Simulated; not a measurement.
# The 1T-CdBr2 monolayer between two gates

Wanted: Fermi level and gate voltage of the 1T-CdBr2 monolayer as it is charged.

Main program and level: unnamed code; plane-wave DFT, PBE-D3(BJ), built-in PAW.

### Step 1. Set-up

The cell holds 3 atoms: 2 Br and 1 Cd. Cell: a = 4.070 Å, b = 4.070 Å, c = 35.369 Å, α = 90.0°, β = 90.0°, γ = 120.0°. Vacuum lies along c.

### Step 2. Relaxation

The starting cell is a guess, so the in-plane lattice and the atoms are relaxed first, with the slab cut off from its images along the normal.

The input, input.yaml:

```yaml
crystal:
  lattice:
    - [4.07, 0.0, 0.0]
    - [-2.035, 3.5247233934, 0.0]
    - [0.0, 0.0, 35.3689727222]
  atoms:
    - { symbol: Br, position: [0.6666666667, 0.3333333333, 0.4693379175] }
    - { symbol: Cd, position: [0.0, 0.0, 0.5] }
    - { symbol: Br, position: [0.3333333333, 0.6666666667, 0.5306620825] }
  periodic: [true, true, false]
kpoints:
  mp_grid: { grid: [12, 12, 1] }
hamiltonian:
  xc: pbe
  dispersion: d3bj
scf:
  occupations: { method: fermi_dirac, width: 0.05 }
  convergence: { dr2_threshold: 1.0e-09 }
relax:
  f_tol: 0.004
  max_steps: 90
  cell: {}
output:
  write_potential: true
  write_density: true
  volumetric_format: npy
```

On the command line:

```console
$ dft run input.yaml --threads 4 --pin off --max-ram 12288MiB --backend cpu --events-out ev --progress --plain --runs-dir out
```

Numbers of over 12 decimals in the logs are rounded to 6 here.

What it wrote:

```text
Warning: relax.cell: scf.convergence.dr2_threshold = 1e-9 eV is looser than the 2.02587861341e-10 eV advised for a relaxation that steers and ends on the stress (1e-10 eV for each atom of the cell: 3, times the square of relax.cell.stress_2d_tol = 0.05 N/m over 12.2 Å (the atoms' height at the walk's start and 5 Å past either face), 4.109e-2 GPa, over a crystal's default 0.05). What an SCF threshold leaves in a stress goes as its square root, and in the free energy as the threshold itself, and one threshold admits the most on a small cell: [figures from the program's tests cut] Set scf.convergence.dr2_threshold to 2.02587861341e-10 eV or tighter. [rest of the remark cut]
Engine: dft, aarch64-unknown-linux-gnu
Pseudopotentials: kind: paw
Pseudopotential: Br, paw, valence charge 7, recommended cutoff 420 eV (normal), Br.paw
Pseudopotential: Cd, paw, valence charge 20, recommended cutoff 420 eV (normal), Cd.paw
Functional definition: PBE
  parameter kappa = 0.804
  parameter beta = 0.066725
  exchange = pbe_x(kappa = kappa, mu = beta*pi^2/3)
  correlation = pbe_c(beta = beta)
Crystal: 3 atoms, lattice volume = 507.390 Å³
Basis set: ecut = 420 eV, 9875 PW (Γ), exchange–correlation on 60×60×480 points (8 copies of the dense FFT grid, shifted against one another)
Bands: 21, of which v1, the nominal top of the filled ones, is band 17 counted from 1 (16 counted from 0)
Symmetry: 12 space group operations
Space group: P-3m1 (ITA 164), of the structure as read, at distance tolerance 8.0e-5 Å
k-points: 19 of 144
Non-local potential: Br, projectors of the file, l = 0: 2, l = 1: 2, l = 2: 2
Non-local potential: Cd, projectors of the file, l = 0: 3, l = 1: 2, l = 2: 2, l = 3: 1
PAW form: soft (Blöchl's): semilocal exchange-correlation on the pseudo side does not see the compensation charge
PAW one-centre angular grid: Br, 110 points (default); XC on 64 Gauss nodes
PAW one-centre angular grid: Cd, 590 points (default); XC on 64 Gauss nodes
Initial density: superposition of atomic densities (neutral atoms: chi_scale 0, normalization atom), corrected by the library's trained network
Initial wavefunctions: pseudopotential atomic-orbital guess
Functional: x = pbe(κ = 0.804, μ = 0.219515), c = pbe(β = 0.066725)
SCF iter   1: F=—  HF=-13822.673082 eV  |F-HF|=—  |Δ(HF+E_count)|=         —  Δρ=3.73e-4  dr2=3.84e-4  ethr=1.77e-3  ⟨swp⟩=16.7  Hψ=3582  notcnv=0
preconditioner: auto → Resta (q_TF=auto, 1.739 Å⁻¹)  ε∞=1.5  [insulator: Δε(μ)=3.313 eV  Ē_g=12.418 eV  σ=0.050 eV  W_gap=1.00  n_scr=18 (ndim 8)  ℏωp=8.4 eV  f_vac=0.828  D(μ)=0.00/eV (n_scr^D=0)  ε∞_Penn≈1.5  vacuum switching on, ρ_ref=1.1e-2 e/Å³]
SCF iter   2: F=—  HF=-13822.676097 eV  |F-HF|=—  |Δ(HF+E_count)|=   3.01e-3  Δρ=2.77e-4  dr2=2.62e-4  ethr=1.13e-6  ⟨swp⟩=5.2  Hψ=1793  notcnv=0
SCF iter   3: F=—  HF=-13822.676355 eV  |F-HF|=—  |Δ(HF+E_count)|=   2.58e-4  Δρ=1.07e-4  dr2=3.66e-5  ethr=7.70e-7  ⟨swp⟩=2.8  Hψ=812  notcnv=0
SCF iter   4: F=—  HF=-13822.676387 eV  |F-HF|=—  |Δ(HF+E_count)|=   3.24e-5  Δρ=2.15e-5  dr2=2.11e-6  ethr=1.08e-7  ⟨swp⟩=3.0  Hψ=1013  notcnv=0
SCF iter   5: F=—  HF=-13822.676444 eV  |F-HF|=—  |Δ(HF+E_count)|=   5.67e-5  Δρ=1.42e-5  dr2=7.04e-7  ethr=6.19e-9  ⟨swp⟩=3.3  Hψ=872  notcnv=0
SCF iter   6: F=—  HF=-13822.676444 eV  |F-HF|=—  |Δ(HF+E_count)|=   1.15e-7  Δρ=6.03e-6  dr2=1.43e-7  ethr=2.07e-9  ⟨swp⟩=3.1  Hψ=815  notcnv=0
SCF iter   7: F=—  HF=-13822.676444 eV  |F-HF|=—  |Δ(HF+E_count)|=   1.58e-8  Δρ=1.23e-6  dr2=6.96e-9  ethr=4.20e-10  ⟨swp⟩=3.2  Hψ=874  notcnv=0
SCF iter   8: F=-13822.676444 eV  HF=-13822.676444 eV  |F-HF|=6.57e-10  |Δ(HF+E_count)|=   1.60e-9  Δρ=3.36e-7  dr2=4.57e-10  ethr=2.94e-12  ⟨swp⟩=10.1  Hψ=3633  notcnv=0
SCF 1 converged in 8 iterations: F = -13822.676444 eV  dr2 = 4.57e-10
  greatest PAW one-centre occupation: 1.000 electrons in one spin orbital (limit 2), on the Cd atom at site 1 (counted from 0), in its partial waves of l = 0
relax step   1: F+E_penalty+E_count = -13822.67644365 eV  Δ(F+E_penalty+E_count) = +0.000e0 eV  max|allowed force component| = 3.240e0 eV/Å  Δτ_max = 0.0000 Å  P = +9.250 N/m  Ω = 507.390 Å³  fix = [c, alpha, beta]  reactions: c +0.000 N/m  (8 SCF iters, accepted)
Crystal: 3 atoms, lattice volume = 514.317 Å³
Basis set: ecut = 420 eV, 9959 PW (Γ), exchange–correlation on 60×60×480 points (8 copies of the dense FFT grid, shifted against one another)
Initial density: handed on by an earlier stage of this run
Initial wavefunctions: those handed on with the density
iter 1 solved again at ethr=6.86e-5 eV; its pass at ethr=3.10e-3 eV (dr2=2.33e-2 eV) is discarded
SCF iter   1: F=—  HF=-13823.677104 eV  |F-HF|=—  |Δ(HF+E_count)|=         —  Δρ=2.19e-3  dr2=2.21e-2  ethr=6.86e-5  ⟨swp⟩=3.1  Hψ=3362  notcnv=0
preconditioner: auto → Resta (q_TF=auto, 1.735 Å⁻¹)  ε∞=1.5  [insulator: Δε(μ)=3.402 eV  Ē_g=12.069 eV  σ=0.050 eV  W_gap=1.00  n_scr=18 (ndim 8)  ℏωp=8.3 eV  f_vac=0.819  D(μ)=0.00/eV (n_scr^D=0)  ε∞_Penn≈1.5  vacuum switching on, ρ_ref=1.1e-2 e/Å³]
SCF iter   2: F=—  HF=-13823.672372 eV  |F-HF|=—  |Δ(HF+E_count)|=   4.73e-3  Δρ=1.05e-3  dr2=2.97e-3  ethr=6.50e-5  ⟨swp⟩=2.2  Hψ=582  notcnv=0
SCF iter   3: F=—  HF=-13823.672473 eV  |F-HF|=—  |Δ(HF+E_count)|=   1.01e-4  Δρ=3.17e-4  dr2=3.57e-4  ethr=8.75e-6  ⟨swp⟩=2.2  Hψ=653  notcnv=0
SCF iter   4: F=—  HF=-13823.672501 eV  |F-HF|=—  |Δ(HF+E_count)|=   2.76e-5  Δρ=1.14e-4  dr2=6.81e-5  ethr=1.05e-6  ⟨swp⟩=3.4  Hψ=843  notcnv=0
SCF iter   5: F=—  HF=-13823.672475 eV  |F-HF|=—  |Δ(HF+E_count)|=   2.58e-5  Δρ=2.20e-5  dr2=1.56e-6  ethr=2.00e-7  ⟨swp⟩=2.5  Hψ=678  notcnv=0
SCF iter   6: F=—  HF=-13823.672521 eV  |F-HF|=—  |Δ(HF+E_count)|=   4.58e-5  Δρ=4.59e-6  dr2=1.04e-7  ethr=4.59e-9  ⟨swp⟩=3.2  Hψ=847  notcnv=0
SCF iter   7: F=—  HF=-13823.672521 eV  |F-HF|=—  |Δ(HF+E_count)|=   4.53e-8  Δρ=2.19e-6  dr2=3.23e-8  ethr=3.06e-10  ⟨swp⟩=3.2  Hψ=855  notcnv=0
SCF iter   8: F=—  HF=-13823.672521 eV  |F-HF|=—  |Δ(HF+E_count)|=   1.00e-8  Δρ=7.31e-7  dr2=4.09e-9  ethr=9.49e-11  ⟨swp⟩=2.3  Hψ=656  notcnv=0
SCF iter   9: F=-13823.672521 eV  HF=-13823.672521 eV  |F-HF|=7.33e-10  |Δ(HF+E_count)|=   1.58e-9  Δρ=1.18e-7  dr2=1.44e-10  ethr=2.94e-12  ⟨swp⟩=11.8  Hψ=3174  notcnv=0
SCF 2 converged in 9 iterations: F = -13823.672521 eV  dr2 = 1.44e-10
relax step   2: F+E_penalty+E_count = -13823.67252064 eV  Δ(F+E_penalty+E_count) = -9.961e-1 eV  max|allowed force component| = 1.555e0 eV/Å  Δτ_max = 0.1950 Å  P = +3.182 N/m  Ω = 514.317 Å³  energy of the carried Pulay correction = -2.325e-4 eV  fix = [c, alpha, beta]  reactions: c +0.000 N/m  (9 SCF iters, accepted)
[...]
SCF iter   3: F=—  HF=-13824.031190 eV  |F-HF|=—  |Δ(HF+E_count)|=   3.95e-4  Δρ=3.43e-4  dr2=6.82e-4  ethr=1.06e-5  ⟨swp⟩=2.7  Hψ=697  notcnv=0
SCF iter   4: F=—  HF=-13824.031145 eV  |F-HF|=—  |Δ(HF+E_count)|=   4.53e-5  Δρ=7.93e-5  dr2=2.56e-5  ethr=2.01e-6  ⟨swp⟩=3.3  Hψ=763  notcnv=0
SCF iter   5: F=—  HF=-13824.031159 eV  |F-HF|=—  |Δ(HF+E_count)|=   1.42e-5  Δρ=2.79e-5  dr2=2.59e-6  ethr=7.53e-8  ⟨swp⟩=3.0  Hψ=803  notcnv=0
SCF iter   6: F=—  HF=-13824.031193 eV  |F-HF|=—  |Δ(HF+E_count)|=   3.37e-5  Δρ=4.24e-6  dr2=5.78e-8  ethr=7.60e-9  ⟨swp⟩=3.3  Hψ=907  notcnv=0
SCF iter   7: F=—  HF=-13824.031193 eV  |F-HF|=—  |Δ(HF+E_count)|=   5.52e-8  Δρ=1.09e-6  dr2=4.59e-9  ethr=1.70e-10  ⟨swp⟩=3.3  Hψ=912  notcnv=0
SCF iter   8: F=-13824.031193 eV  HF=-13824.031193 eV  |F-HF|=9.66e-10  |Δ(HF+E_count)|=   6.24e-9  Δρ=1.30e-7  dr2=7.56e-11  ethr=2.94e-12  ⟨swp⟩=11.4  Hψ=2998  notcnv=0
SCF 3 converged in 8 iterations: F = -13824.031193 eV  dr2 = 7.56e-11
relax step   3: F+E_penalty+E_count = -13824.03119322 eV  Δ(F+E_penalty+E_count) = -3.587e-1 eV  max|allowed force component| = 4.018e-1 eV/Å  Δτ_max = 0.1966 Å  P = +0.264 N/m  Ω = 507.493 Å³  energy of the carried Pulay correction = -3.479e-6 eV  fix = [c, alpha, beta]  reactions: c +0.000 N/m  (8 SCF iters, accepted)
[...]
relax step   4: F+E_penalty+E_count = -13824.06944846 eV  Δ(F+E_penalty+E_count) = -3.826e-2 eV  max|allowed force component| = 1.886e-2 eV/Å  Δτ_max = 0.0900 Å  P = -0.279 N/m  Ω = 497.360 Å³  energy of the carried Pulay correction = +3.462e-4 eV  fix = [c, alpha, beta]  reactions: c -0.000 N/m  (8 SCF iters, accepted)
[...]
relax step   5: F+E_penalty+E_count = -13824.07144843 eV  Δ(F+E_penalty+E_count) = -2.000e-3 eV  max|allowed force component| = 2.270e-2 eV/Å  Δτ_max = 0.0164 Å  P = -0.213 N/m  Ω = 492.971 Å³  energy of the carried Pulay correction = +5.014e-4 eV  fix = [c, alpha, beta]  reactions: c -0.000 N/m  (7 SCF iters, accepted)
[...]
relax step   6: F+E_penalty+E_count = -13824.07224284 eV  Δ(F+E_penalty+E_count) = -7.944e-4 eV  max|allowed force component| = 1.219e-2 eV/Å  Δτ_max = 0.0004 Å  P = -0.004 N/m  Ω = 489.472 Å³  energy of the carried Pulay correction = +6.267e-4 eV  fix = [c, alpha, beta]  reactions: c -0.000 N/m  (6 SCF iters, accepted)
[...]
relax step   7: F+E_penalty+E_count = -13824.07231639 eV  Δ(F+E_penalty+E_count) = -7.355e-5 eV  max|allowed force component| = 1.370e-4 eV/Å  Δτ_max = 0.0036 Å  P = -0.005 N/m  Ω = 488.803 Å³  energy of the carried Pulay correction = +6.509e-4 eV  fix = [c, alpha, beta]  reactions: c -0.000 N/m  (6 SCF iters, accepted)
Basis set: ecut = 420 eV, 9623 PW (Γ), exchange–correlation on 54×54×480 points (8 copies of the dense FFT grid, shifted against one another)
Initial wavefunctions: pseudopotential atomic-orbital guess (no wavefunctions were taken with the density)
iter 1 solved again at ethr=1.22e-6 eV; its pass at ethr=3.10e-3 eV (dr2=4.15e-4 eV) is discarded
SCF iter   1: F=—  HF=-13824.071664 eV  |F-HF|=—  |Δ(HF+E_count)|=         —  Δρ=2.79e-5  dr2=6.28e-7  ethr=1.22e-6  ⟨swp⟩=5.0  Hψ=5281  notcnv=0
eigensolver tolerance schedule: the retry pair's looser diagonalisation over-reported the residual by 660.65 of it (diagonalisation noise at 0.35 of the residual, at the tolerance the schedule requests for it); recorded, not acted on — ethr = c·dr2/N_el stays at c = 1.0e-1
preconditioner: auto → Resta (q_TF=auto, 1.750 Å⁻¹)  ε∞=1.5  [insulator: Δε(μ)=3.295 eV  Ē_g=11.780 eV  σ=0.050 eV  W_gap=1.00  n_scr=18 (ndim 8)  ℏωp=8.6 eV  f_vac=0.803  D(μ)=0.00/eV (n_scr^D=0)  ε∞_Penn≈1.5  vacuum switching on, ρ_ref=1.0e-2 e/Å³]
SCF iter   2: F=—  HF=-13824.071719 eV  |F-HF|=—  |Δ(HF+E_count)|=   5.46e-5  Δρ=1.25e-5  dr2=1.57e-7  ethr=1.85e-9  ⟨swp⟩=3.6  Hψ=1063  notcnv=0
SCF iter   3: F=—  HF=-13824.071719 eV  |F-HF|=—  |Δ(HF+E_count)|=   1.83e-7  Δρ=3.93e-6  dr2=1.86e-8  ethr=4.63e-10  ⟨swp⟩=2.9  Hψ=703  notcnv=0
SCF iter   4: F=—  HF=-13824.071719 eV  |F-HF|=—  |Δ(HF+E_count)|=   1.22e-8  Δρ=5.38e-7  dr2=1.21e-9  ethr=5.48e-11  ⟨swp⟩=2.5  Hψ=797  notcnv=0
SCF iter   5: F=-13824.071719 eV  HF=-13824.071719 eV  |F-HF|=4.55e-10  |Δ(HF+E_count)|=  6.51e-10  Δρ=2.08e-7  dr2=6.55e-11  ethr=2.94e-12  ⟨swp⟩=17.4  Hψ=3448  notcnv=0
SCF 8 converged in 5 iterations: F = -13824.071719 eV  dr2 = 6.55e-11
relax step   8: F+E_penalty+E_count = -13824.07171879 eV  Δ(F+E_penalty+E_count) = +5.976e-4 eV  max|allowed force component| = 1.806e-4 eV/Å  Δτ_max = 0.0000 Å  P = -0.007 N/m  Ω = 488.803 Å³  fix = [c, alpha, beta]  reactions: c -0.000 N/m  stress off target by 6.90e-3 N/m on what of the cell is left free  SCF on the basis re-selected at this cell (its energy is not comparable with the rows above)  (5 SCF iters)
basis re-selected at this cell: Δ(F+E_penalty+E_count) = +5.976e-4 eV, ΔP = -0.001 N/m vs the last step (what re-selecting the basis moved, of the pressure what is left beyond the Pulay correction that the steps carried, after the strain that the cell walked since its last selection, with what the two solves' SCF thresholds leave and, on support functions, any second-order correction that the steps lacked; it is no measure of the basis error at this ecutwfc). The dense FFT grid was sized anew with the basis: this SCF ran on 27×27×240 points, the steps before it on 30×30×240, so part of this shift can come from that change (see relax.cell in the input reference). [rest of the remark cut]
SCF converged after 5 iterations
Free energy (F): -13824.071719 eV
Harris-Foulkes:  -13824.071719 eV  (|F-HF|=4.55e-10)
Internal energy: -13824.071719 eV  (E = F + TS)
E sigma→0 (E₀):  -13824.071719 eV
Fermi energy:    -5.491060 eV
--- Per-component energies (eV) ---
  E_band       = -953.146728
  E_kinetic    = 770.472315
  E_local      = -61263.576278  (includes V_loc(G=0)·N_el)
  E_nonlocal   = 175.642935
  E_hartree    = 30178.593027
  E_xc         = -704.238297
  E_vxc        = -426.819482  (∫ρ·V_xc dr)
  E_paw        = -8578.337615  (= ΣΔE_a)
  E_vpaw       = -566.051543  (= ΣTr[D̂ρ^β])
  E_aug_tail   = 0.000014  (compensation charges beyond the density's cutoff)
  E_ewald      = 25597.986586
  E_disp       = -0.614404  (pairwise vdW)
  E_smearing   = -0.000000  (= −TS)
  E_closure    = -0.000000  (closes the sum)
  Σ components = -13824.071719   (vs F -13824.071719, Δ=0.00e0)
--- Forces (eV/Å), atoms counted from 1 ---
  atom   1  Br    -0.00000000     0.00000000    -0.00018056
  atom   2  Cd     0.00000000     0.00000000     0.00000000
  atom   3  Br    -0.00000000    -0.00000000     0.00018056
  max |Σ_I F_I| component: 3.70e-17 eV/Å
--- 2D stress c σ (N/m, compression-positive) ---
       -0.006895      -0.000000      -0.000000
       -0.000000      -0.006895      -0.000000
       -0.000000      -0.000000      -0.000000
  P = ½ c Tr σ = -0.0069 N/m
--- Band table (eV; the first three rows and the last of 19) ---
  k-point 0: bands = [... 13 lower, -7.6034, -7.6034, -7.2059, -7.2059, -3.9104, -1.8213 (-1.8213°), -0.3271, -0.2453]
  k-point 1: bands = [... 13 lower, -7.8204, -7.6717, -7.3881, -7.2129, -3.6964, -1.5474 (-1.5474°), -0.2538, -0.2377]
  k-point 2: bands = [... 13 lower, -7.8865, -7.8483, -7.7708, -7.2361, -3.2660, -1.0270 (-1.0270°), -0.2689, -0.0337]
  k-point 18: bands = [... 13 lower, -9.3202, -9.0245, -7.6489, -7.6489, -2.8410, 0.2166, 0.2166, 1.9081]
  ° read free of the cell's end (the report's vacuum.weakly_bound_levels)
--- Relaxed structure (7 steps of the walk, 7 accepted, 1 SCFs on fresh bases) ---
  F+E_penalty+E_count = -13824.07171879 eV   max|allowed force component| = 1.806e-4 eV/Å   (the final SCF, on the basis selected at the relaxed cell)
  cell:  # Å, volume = 488.8028 Å³
    - [3.994756, 0.0, 0]
    - [-1.997378, 3.459560, 0]
    - [0, 0, 35.3689727222]
  atoms:
    - { symbol: Br, position: [0.666667, 0.333333, 0.455145] }
    - { symbol: Cd, position: [0, 0, 0.5] }
    - { symbol: Br, position: [0.333333, 0.666667, 0.544855] }
```

Wall time 25 s (4 threads of Arm Neoverse V1, shared host); peak memory 0.81 GiB; 95 s of CPU time.

Step by step:

| step | energy less that of the first step (eV) | largest force component (eV/Å) | volume (Å³) |
| --- | --- | --- | --- |
| 1 | 0.0000 | 3.2402 | 507.39 |
| 2 | -0.9961 | 1.5551 | 514.32 |
| 3 | -1.3547 | 0.4018 | 507.49 |
| 4 | -1.3930 | 0.0189 | 497.36 |
| 5 | -1.3950 | 0.0227 | 492.97 |
| 6 | -1.3958 | 0.0122 | 489.47 |
| 7 | -1.3959 | 0.0001 | 488.80 |
| 8* | -1.3953 | 0.0002 | 488.80 |

Relaxation steps marked * repeat the geometry before them on a plane-wave basis chosen anew for their cell, so energy and pressure can jump there.

The run keeps the 12 symmetry operations that it works with, so distortions that break them were not tested.

```
cell as run  before  after  change
      a (Å)   4.070  3.995  -1.8 %
      b (Å)   4.070  3.995  -1.8 %
```

The atoms that moved most (Å, along periodic axes as changes of fractional coordinates times the final cell, across vacuum about the mean position):

```
atom     dx     dy      dz  length
 Br1  0.000  0.000  -0.502   0.502
 Br3  0.000  0.000   0.502   0.502
```

The relaxed structure:

```xyz
3
Lattice="3.9948 0.0000 0.0000 -1.9974 3.4596 0.0000 0.0000 0.0000 35.3690" Properties=species:S:1:pos:R:3
Br    1.9974    1.1532   16.0980
Cd    0.0000    0.0000   17.6845
Br    0.0000    2.3064   19.2710
```

Numbers from this step:

* gap on the k-mesh: 3.295 eV

The lattice constant a goes from 4.070 to 3.995 Å.

(Continued in part 2 of 3.)

[Logs are printed without paths, hosts, clocks, repeated set-up lines and the standing remarks that a program may print on its own settings, such as how far it seeks lower states.]

[Hosts, paths, dates, database ids (printed as entryN), source tags and the programs' standing remarks are cut or masked in the printed files.]

[Maps of the electrostatic potential energy from the program leave out the sawtooth potential of an applied field or a dipole correction, so their vacuum need not be flat; planar profiles and work functions include it.]
